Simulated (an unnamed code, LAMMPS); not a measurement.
## Atom list for Amorphous film on crystalline C with 5 % Si on C sites, (111) (192 atoms)

Calculated values (unnamed code, Kohn-Sham DFT, BLYP, PAW (set soft_2), plane waves; cutoff 420 eV, k-mesh 1×2×1, fermi-dirac smearing of 0.025 eV) for the geometry as built.

Cell vectors (Å):

```
10.086 0.000 0.000
0.000 8.735 0.000
0.000 0.000 24.600
```

Positions (Å):

```
1 C 0.52 0.14 24.03
2 Si 9.25 0.70 0.69
3 C 2.99 8.62 1.84
4 C 3.09 8.71 3.34
5 C 0.46 8.65 1.84
6 C 0.29 8.70 3.34
7 C 9.29 2.23 1.63
8 C 9.25 1.95 3.21
9 C 1.97 5.28 24.25
10 C 1.66 5.16 1.14
11 C 0.51 4.37 1.74
12 C 0.61 4.37 3.32
13 Si 3.19 4.52 1.71
14 C 3.02 4.27 3.53
15 C 1.64 6.49 1.84
16 C 1.69 6.33 3.39
17 C 1.71 2.13 1.89
18 C 1.74 2.12 3.40
19 C 0.46 1.38 3.90
20 C 0.42 1.35 5.54
21 C 3.05 1.39 3.79
22 Si 3.14 1.28 5.57
23 C 1.77 3.56 3.96
24 C 1.69 3.56 5.60
25 C 9.25 6.46 1.91
26 C 9.24 6.46 3.43
27 C 2.93 5.70 4.04
28 C 2.90 5.72 5.60
29 C 0.43 5.75 3.97
30 C 0.41 5.72 5.56
31 C 9.19 7.91 3.89
32 C 9.22 7.92 5.48
33 Si 9.30 3.56 3.85
34 C 9.24 3.52 5.59
35 C 2.23 2.27 24.31
36 C 2.98 2.78 1.16
37 C 0.92 2.95 24.45
38 C 0.49 2.95 1.28
39 C 9.08 5.47 24.51
40 C 9.31 5.06 1.35
41 Si 1.69 7.93 3.97
42 C 1.64 7.87 5.68
43 C 0.44 7.43 24.48
44 C 0.41 7.19 1.37
45 C 2.98 7.19 24.53
46 C 2.90 7.19 1.40
47 C 1.82 0.79 24.49
48 C 1.76 0.63 1.40
49 Si 2.84 4.88 20.66
50 Si 4.41 0.62 0.87
51 C 7.91 8.44 1.71
52 C 7.91 8.59 3.30
53 C 5.22 8.21 1.93
54 C 5.46 8.56 3.40
55 C 4.25 2.20 1.67
56 C 4.25 2.11 3.28
57 C 6.60 5.54 24.48
58 C 6.75 5.02 1.38
59 C 5.67 4.23 1.94
60 C 5.45 4.29 3.44
61 C 8.03 4.37 1.81
62 C 7.88 4.36 3.35
63 C 6.67 6.38 1.99
64 C 6.70 6.44 3.48
65 C 6.76 2.22 1.74
66 C 6.74 2.07 3.27
67 C 5.47 1.35 3.79
68 C 5.63 1.46 5.33
69 C 7.96 1.31 3.75
70 C 7.97 1.34 5.35
71 C 6.70 3.54 3.89
72 C 6.72 3.54 5.46
73 C 4.02 6.30 2.01
74 C 4.16 6.44 3.51
75 C 7.97 5.76 3.97
76 C 8.00 5.74 5.57
77 C 5.44 5.73 3.97
78 C 5.47 5.73 5.52
79 C 4.21 7.90 3.98
80 C 4.19 7.73 5.50
81 C 4.24 3.52 3.96
82 C 4.23 3.54 5.57
83 C 7.48 3.08 24.41
84 C 8.04 2.99 1.25
85 C 6.00 3.06 24.42
86 C 5.47 2.96 1.26
87 C 3.87 5.82 21.77
88 Si 3.71 5.84 23.56
89 C 6.70 7.88 3.93
90 C 6.70 7.91 5.48
91 C 5.31 6.32 24.54
92 C 5.31 6.80 1.41
93 C 7.89 6.37 24.45
94 C 7.92 7.01 1.34
95 C 6.82 0.91 23.24
96 Si 6.78 0.76 0.46
97 C 9.22 0.64 5.75
98 C 3.37 8.58 9.93
99 C 0.32 7.26 7.75
100 C 6.55 0.76 12.57
101 C 4.18 7.30 9.85
102 C 5.52 7.15 10.42
103 C 2.26 4.24 9.88
104 C 6.88 0.81 7.34
105 C 1.65 5.01 6.11
106 C 9.13 8.11 8.34
107 C 9.13 1.03 8.28
108 C 0.06 5.77 9.76
109 C 8.53 6.17 12.57
110 C 9.47 1.47 12.11
111 C 8.33 4.14 10.64
112 C 5.97 5.56 13.85
113 C 2.92 7.21 7.60
114 C 0.89 3.59 10.33
115 C 5.01 0.37 12.77
116 C 10.02 7.02 10.52
117 C 5.49 6.95 7.59
118 C 1.57 2.22 12.95
119 C 7.92 1.70 7.74
120 C 3.08 2.17 12.87
121 C 4.43 2.26 9.91
122 C 1.71 7.96 8.19
123 C 1.06 6.24 12.77
124 C 6.87 6.73 8.20
125 C 3.44 7.08 12.30
126 C 8.31 4.81 13.26
127 C 4.19 6.99 8.37
128 C 9.86 6.52 12.00
129 C 6.33 3.21 13.13
130 C 4.34 2.56 8.43
131 C 2.98 2.93 6.23
132 C 0.00 3.23 7.57
133 C 0.42 2.80 6.10
134 C 5.15 3.23 12.28
135 C 9.24 4.98 6.06
136 C 3.79 3.43 12.80
137 C 2.04 7.44 12.81
138 C 3.35 4.96 10.85
139 C 0.36 7.19 6.13
140 C 3.87 1.11 12.12
141 C 2.93 7.15 6.12
142 C 5.96 5.69 10.72
143 C 1.62 0.56 6.09
144 C 1.56 5.05 7.62
145 C 7.19 3.03 8.01
146 C 0.27 5.75 8.27
147 C 6.51 2.24 10.32
148 C 3.46 6.47 10.93
149 C 4.76 7.64 12.91
150 C 4.89 4.62 10.60
151 C 7.89 4.39 8.06
152 C 3.00 4.55 12.27
153 C 6.73 4.99 5.83
154 C 3.82 1.08 10.63
155 C 2.93 2.87 7.83
156 C 6.15 0.82 9.77
157 C 2.42 4.18 8.43
158 C 0.77 1.09 12.47
159 C 7.28 5.45 8.81
160 C 1.99 8.30 9.60
161 C 1.63 4.84 12.80
162 C 6.88 4.47 13.60
163 C 6.34 8.35 10.61
164 C 5.32 3.15 10.77
165 C 7.32 7.14 12.47
166 C 7.92 2.65 10.58
167 C 1.06 8.03 10.66
168 C 0.81 3.62 13.12
169 C 5.87 0.60 8.34
170 C 1.88 1.76 8.26
171 C 9.30 3.62 13.23
172 C 7.29 5.26 10.22
173 C 1.74 0.54 7.52
174 C 8.68 2.26 13.01
175 C 9.33 4.60 7.58
176 C 1.37 8.53 11.98
177 C 5.64 2.85 7.53
178 C 9.02 7.87 9.85
179 C 7.96 2.78 5.81
180 Si 0.34 2.12 9.25
181 C 5.48 2.83 6.01
182 C 9.00 1.55 10.69
183 C 4.22 5.00 5.87
184 C 8.42 0.14 10.69
185 C 7.32 8.46 11.72
186 C 9.83 4.53 10.45
187 C 5.47 7.15 6.07
188 C 5.99 6.77 13.10
189 C 7.98 7.25 6.04
190 C 7.18 2.04 13.06
191 C 6.71 0.61 5.90
192 C 7.95 7.45 7.54
```

Predict the forces and charges.

Columns: atom, q, fx, fy, fz (forces in eV/Å, q the intrinsic-atomic-orbital charge in e).

```
1 -0.23 0.41 -3.41 0.56
2 0.98 0.62 -1.50 -0.85
3 -0.17 -0.97 -1.06 1.21
4 -0.31 0.66 0.56 -0.19
5 -0.22 0.22 -0.25 1.48
6 -0.30 0.03 0.01 0.20
7 -0.27 -0.69 0.90 0.26
8 -0.30 -0.17 0.05 0.29
9 -0.29 -0.38 0.62 1.79
10 -0.24 -1.35 1.11 -1.74
11 0.03 0.65 0.15 0.83
12 -0.32 -0.05 -0.29 0.13
13 1.05 2.38 0.03 -0.61
14 -0.26 -0.08 -0.49 0.65
15 0.03 0.10 -0.83 0.44
16 -0.33 0.16 -0.14 -0.31
17 0.03 0.70 0.57 0.77
18 0.00 -0.21 -0.15 -0.03
19 -0.01 -0.77 -0.01 -0.90
20 0.02 -0.79 0.34 -0.24
21 -0.28 0.03 0.56 -0.58
22 1.02 3.92 -1.46 1.13
23 0.01 0.12 0.21 0.26
24 0.01 0.23 -0.27 -0.09
25 0.02 -0.06 -0.45 0.44
26 -0.01 -0.14 0.33 0.09
27 0.01 -0.04 -0.33 -0.36
28 0.02 1.51 -1.37 -0.10
29 0.00 0.37 -0.55 -0.25
30 0.00 -0.33 0.17 0.15
31 0.02 0.26 0.15 -0.41
32 0.00 -0.01 0.85 -0.06
33 1.29 -0.43 -1.09 0.20
34 -0.27 -1.03 -0.63 0.28
35 -0.05 -2.75 1.23 1.35
36 -0.26 -1.26 -1.56 -1.15
37 -0.06 2.81 -2.22 -2.16
38 0.01 1.70 -0.94 -0.71
39 -0.05 -2.16 0.51 -1.28
40 0.01 -0.44 1.68 -1.46
41 1.28 -0.42 -0.01 -0.55
42 -0.30 -0.34 -0.69 0.78
43 -0.04 1.74 2.02 -1.26
44 0.01 -0.57 1.87 -0.58
45 -0.33 -2.37 0.51 -0.21
46 0.02 -0.27 -0.64 -0.54
47 -0.02 -1.87 1.11 -1.48
48 0.02 -0.55 0.92 -0.38
49 0.43 1.35 1.12 1.11
50 0.81 -0.30 -1.13 -2.87
51 -0.43 -0.89 0.90 -1.09
52 0.02 -0.07 -0.50 0.20
53 -0.25 3.37 1.55 -0.47
54 0.02 -0.06 -0.35 -0.82
55 -0.29 0.63 0.69 1.24
56 0.01 0.10 0.44 0.23
57 0.04 -0.76 1.62 0.21
58 0.02 -0.54 0.81 0.13
59 -0.04 -2.71 -0.53 -0.15
60 0.00 0.02 -0.45 -0.18
61 0.03 -0.39 -0.14 -0.05
62 -0.33 -0.90 0.51 0.23
63 0.03 0.29 -1.07 -0.60
64 0.00 0.00 0.31 0.07
65 -0.21 0.87 -0.89 1.28
66 0.00 -0.12 0.33 -0.22
67 0.01 0.63 0.35 0.56
68 -0.10 -3.33 -0.63 0.32
69 0.03 0.32 -0.15 -0.71
70 0.01 1.29 0.21 -0.97
71 0.02 0.65 0.06 -0.76
72 0.02 0.89 1.13 -0.27
73 -0.18 0.72 0.35 0.10
74 0.01 -0.50 -0.85 -0.47
75 0.02 0.06 0.06 -0.46
76 0.01 -0.77 -0.27 -0.23
77 0.01 0.34 -0.03 -0.55
78 0.02 -0.09 -1.61 0.32
79 0.02 -0.01 -0.69 1.01
80 -0.12 -0.74 2.84 0.07
81 0.00 0.05 0.17 -0.73
82 0.01 -0.09 1.62 0.46
83 -0.12 -1.76 -0.23 -1.01
84 0.01 -2.35 -1.00 -0.37
85 -0.13 2.83 0.43 -1.38
86 0.01 1.89 0.84 -0.51
87 -0.74 -1.38 -1.49 -0.37
88 1.00 0.82 0.74 -1.83
89 0.01 -0.12 0.12 0.06
90 0.02 0.27 -0.25 -0.41
91 -0.31 1.25 -1.66 -0.46
92 0.02 0.43 1.27 -0.10
93 -0.10 1.85 -2.74 0.75
94 0.02 -0.30 0.64 -0.15
95 -0.32 0.24 1.25 0.53
96 0.79 -0.26 -0.83 1.46
97 -0.02 0.10 0.20 1.55
98 0.04 0.39 1.40 0.44
99 0.00 -0.60 -0.11 0.01
100 -0.01 -0.28 1.98 1.66
101 0.02 -0.19 -0.85 0.09
102 -0.01 2.84 0.02 0.02
103 -0.01 -0.95 0.39 0.82
104 -0.01 -2.56 -1.88 2.34
105 0.01 -0.70 -0.14 0.14
106 0.02 0.13 -0.90 0.00
107 -0.26 -0.76 -0.52 -2.81
108 0.02 1.43 -0.15 -0.84
109 0.00 -0.85 0.73 1.01
110 0.02 1.88 -0.68 0.57
111 -0.04 0.14 -1.25 -1.34
112 -0.09 0.69 0.06 -1.59
113 -0.05 2.50 -0.58 1.96
114 -0.28 -0.40 2.73 -0.99
115 -0.03 0.76 -2.97 -0.62
116 0.02 -0.30 -0.26 1.07
117 0.01 -0.72 -0.12 2.43
118 -0.01 -0.57 0.58 0.25
119 0.02 1.18 0.83 2.80
120 0.03 -1.80 1.41 -0.39
121 0.03 -3.94 -1.13 0.00
122 0.01 -0.14 -1.38 -0.55
123 -0.01 1.79 0.72 -1.64
124 -0.05 -1.78 -0.20 -2.02
125 -0.02 0.83 -0.05 0.68
126 -0.01 0.84 -0.31 0.10
127 0.00 -0.83 0.22 -3.77
128 -0.01 -1.35 -0.82 2.33
129 0.01 1.29 -0.92 0.30
130 -0.05 2.60 1.05 -0.65
131 -0.27 0.24 0.19 0.21
132 -0.18 1.66 -0.28 1.25
133 0.01 -1.71 1.85 0.88
134 0.04 0.08 -0.70 1.15
135 0.02 0.14 -0.61 -0.01
136 0.02 -2.05 0.16 -1.88
137 -0.05 -1.94 -3.11 -2.13
138 0.02 0.22 0.22 0.25
139 0.01 0.10 -0.22 0.18
140 -0.02 0.47 0.36 1.28
141 0.02 0.26 0.20 0.41
142 0.01 -3.17 -0.15 -1.82
143 -0.27 -0.75 -1.39 0.52
144 0.01 1.36 -1.65 2.02
145 0.03 1.28 0.34 -0.82
146 0.01 0.73 -0.20 0.37
147 -0.04 3.63 1.33 0.59
148 0.02 0.30 0.49 0.64
149 0.02 0.69 2.68 -1.33
150 -0.04 2.81 2.02 0.42
151 -0.03 -1.10 -1.62 -0.57
152 0.04 -0.96 -0.51 2.75
153 -0.05 1.02 -0.06 1.55
154 0.00 0.75 2.18 -0.95
155 0.05 0.18 0.10 -0.94
156 0.01 0.57 -0.13 0.01
157 0.00 -1.73 0.88 -0.64
158 0.04 1.26 0.61 -0.80
159 0.04 0.23 0.75 3.00
160 0.02 -1.59 -0.92 2.59
161 0.01 -1.03 -1.31 0.59
162 0.02 -0.35 2.06 -0.54
163 0.04 -2.63 -1.18 -2.24
164 0.02 -0.36 -1.49 -1.39
165 0.02 0.78 -2.26 1.14
166 0.02 -0.96 1.83 -0.47
167 0.00 2.07 0.97 -1.54
168 0.02 0.32 -0.12 -0.82
169 -0.10 1.70 0.37 -0.12
170 -0.33 0.99 -1.43 -0.38
171 0.01 0.35 -0.46 0.14
172 -0.03 0.70 -1.71 -1.39
173 0.03 0.30 3.32 1.78
174 0.01 -0.73 2.04 0.43
175 0.02 0.30 0.42 -0.40
176 -0.03 -0.55 1.44 1.76
177 0.00 -1.65 -0.95 3.15
178 -0.02 -0.31 1.02 0.47
179 0.00 0.34 -0.09 -0.10
180 1.04 -0.60 0.20 -1.35
181 0.03 1.19 -0.45 0.10
182 -0.20 -2.02 0.32 0.38
183 -0.09 -0.31 0.25 1.27
184 0.02 0.52 -0.25 1.19
185 0.01 -0.19 -0.03 0.22
186 -0.01 -1.16 -2.92 -0.03
187 0.02 -0.93 1.18 -0.02
188 -0.01 1.33 -0.67 0.38
189 0.02 -0.51 -0.07 0.14
190 0.01 0.10 -0.69 -1.72
191 0.03 -0.43 1.25 -0.41
192 -0.04 -0.80 0.51 1.30
```

The network of bonds at the start is that of the classical potential that made the cell, and needn't be the one that DFT or experiment would give. The main run has no spin polarisation, so any moments at edges, vacancies or dangling bonds can't form in it.

The r.m.s. force component is 1.16 eV/Å; the longest force, 4.34 eV/Å, acts on Si22.

Cost of the run (unnamed code, SCF and DOS, BLYP, Si5C91, 192 atoms, k-mesh 1×2×1, cutoff 420 eV): 2.4 min of wall time on 4 threads of Intel Xeon Platinum 8488C (Sapphire Rapids), shared host.

[Logs are printed without paths, hosts, clocks, repeated set-up lines and the standing remarks that a program may print on its own settings, such as how far it seeks lower states.]

[Hosts, paths, dates, database ids (printed as entryN), source tags and the programs' standing remarks are cut or masked in the printed files.]
